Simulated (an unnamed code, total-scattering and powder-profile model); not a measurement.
**SrIn2Sb2: what the settings do to G(r)**

Space group P-3m1 (no. 164), a = 5.3458 Å, c = 6.5648 Å.

| site | atom | x | y | z |
| --- | --- | --- | --- | --- |
| 2d | Sb | 2/3 | 1/3 | 0.2425 |
| 2d | In | 2/3 | 1/3 | 0.6933 |
| 1a | Sr | 0 | 0 | 0 |

The structure is made up (other elements in a known structure type) and was relaxed with DFT (PBE) in that symmetry; it need not be stable.

G(r) = 4πr[ρ(r) − ρ₀] is calculated in real space: each pair gives a Gaussian of variance (Ui + Uj)(1 − δ₂/r² + Qbroad²r²) and weight bi bj/⟨b⟩², damped by exp(−(Qdamp r)²/2) and cut at Qmax. Base settings: X-ray weights (bi = Z), Uiso Sb 0.003, In 0.0029, Sr 0.0031 Å², Qmax 25 Å⁻¹, Qdamp 0.02 Å⁻¹, Qbroad 0.01 Å⁻¹, δ₂ 0 Å², r up to 12.0 Å.

Maxima of clear prominence from the shortest distance on (24 at most), r in Å (G in Å⁻²): 3.10 (3.3), 3.62 (2.3), 4.00 (0.1), 4.51 (0.5), 5.05 (-0.6), 5.36 (3.8), 5.85 (-0.4), 6.13 (3.6), 6.46 (4.6), 6.92 (0.3), 7.65 (0.0), 8.45 (7.2), 8.75 (1.7), 9.28 (2.4), 9.64 (0.3), 10.22 (0.6), 10.73 (1.1), 11.32 (6.2), 11.88 (-1.0).

Change: Qmax to 16.

Maxima: 3.08 (2.7), 3.59 (2.9), 4.01 (-0.1), 4.48 (0.7), 5.35 (2.8), 6.46 (3.3), 6.95 (0.0), 7.65 (-0.9), 8.44 (5.3), 9.30 (2.3), 9.72 (0.3), 10.18 (0.2), 10.74 (0.2), 11.34 (5.9). Against the base, the maximum nearest 3.10 Å goes from 3.3 to 2.7 Å⁻² (shells may merge or split there), the r.m.s. of G beyond 8.4 Å goes from 2.41 to 2.27 and the largest change of G is +1.9 Å⁻², at 8.6 Å. Qmax sets the resolution: a lower cut widens all peaks alike and adds ripples of period 2π/Qmax.

Change: the radiation to neutrons.

Maxima: 3.10 (2.2), 3.50 (3.7), 4.01 (-0.5), 4.51 (0.5), 5.36 (4.1), 5.85 (0.6), 6.14 (2.1), 6.45 (4.6), 6.93 (-0.2), 7.65 (-0.1), 7.93 (-0.9), 8.43 (8.2), 8.75 (2.0), 9.28 (2.6), 9.60 (0.7), 10.22 (0.5), 10.71 (0.6), 11.31 (6.7), 11.91 (-0.4). Against the base, the maximum nearest 3.10 Å goes from 3.3 to 2.2 Å⁻² (shells may merge or split there), the r.m.s. of G beyond 8.4 Å goes from 2.41 to 2.60 and the largest change of G is +1.9 Å⁻², at 8.3 Å. Distances stay, weights change with bi bj.

Change: Qdamp to 0.12.

Maxima: 3.10 (3.1), 3.62 (2.1), 4.00 (0.1), 4.51 (0.4), 5.05 (-0.5), 5.36 (3.1), 5.85 (-0.3), 6.13 (2.8), 6.46 (3.4), 6.92 (0.2), 7.65 (0.0), 8.45 (4.3), 8.75 (1.0), 9.28 (1.3), 9.63 (0.2), 10.22 (0.3), 10.73 (0.5), 11.32 (2.5), 11.89 (-0.4). Against the base, the maximum nearest 3.10 Å goes from 3.3 to 3.1 Å⁻² (shells may merge or split there), the r.m.s. of G beyond 8.4 Å goes from 2.41 to 1.20 and the largest change of G is -3.6 Å⁻², at 11.3 Å. Qdamp scales G by exp(−(Qdamp r)²/2), so it lowers the near peaks least.

Change: δ₂ to 4.

Maxima: 3.10 (3.9), 3.65 (2.4), 4.00 (0.4), 4.51 (0.6), 5.05 (-0.5), 5.36 (4.1), 5.85 (-0.3), 6.13 (3.9), 6.46 (4.8), 6.92 (0.3), 7.65 (0.1), 8.45 (7.3), 8.75 (1.8), 9.28 (2.5), 9.64 (0.4), 10.22 (0.7), 10.73 (1.1), 11.32 (6.3), 11.88 (-1.0). Against the base, the maximum nearest 3.10 Å goes from 3.3 to 3.9 Å⁻² (shells may merge or split there), the r.m.s. of G beyond 8.4 Å goes from 2.41 to 2.43 and the largest change of G is -0.6 Å⁻², at 3.3 Å. δ₂ narrows mostly the nearest peaks, as correlated motion does.

**Question.** One more setting was changed from the base, and the maxima became 3.07 (2.0), 3.63 (2.0), 4.59 (-0.3), 5.34 (2.6), 6.39 (2.9), 7.66 (-0.6), 8.46 (4.8), 9.29 (1.2), 10.17 (-0.9), 11.36 (6.0). Which, and how?

Against the base, the maximum nearest 3.10 Å goes from 3.3 to 2.0 Å⁻² (shells may merge or split there), the r.m.s. of G beyond 8.4 Å goes from 2.41 to 2.18, the largest change of G is +2.5 Å⁻², at 8.6 Å and the ripple well below the shortest distance goes from 0.04 to 0.08. The change: Qmax to 12. Qmax sets the resolution: a lower cut widens all peaks alike and adds ripples of period 2π/Qmax.

Measured cost of a run of the study that this comes from (unnamed code, cell relaxation, PBE, SrIn2Sb2, 5 atoms, k-mesh 6×6×3, cutoff 420 eV): 23 s on 4 threads of Intel Xeon Platinum 8488C (Sapphire Rapids), shared host.

[A formula made up here can match a known compound.]
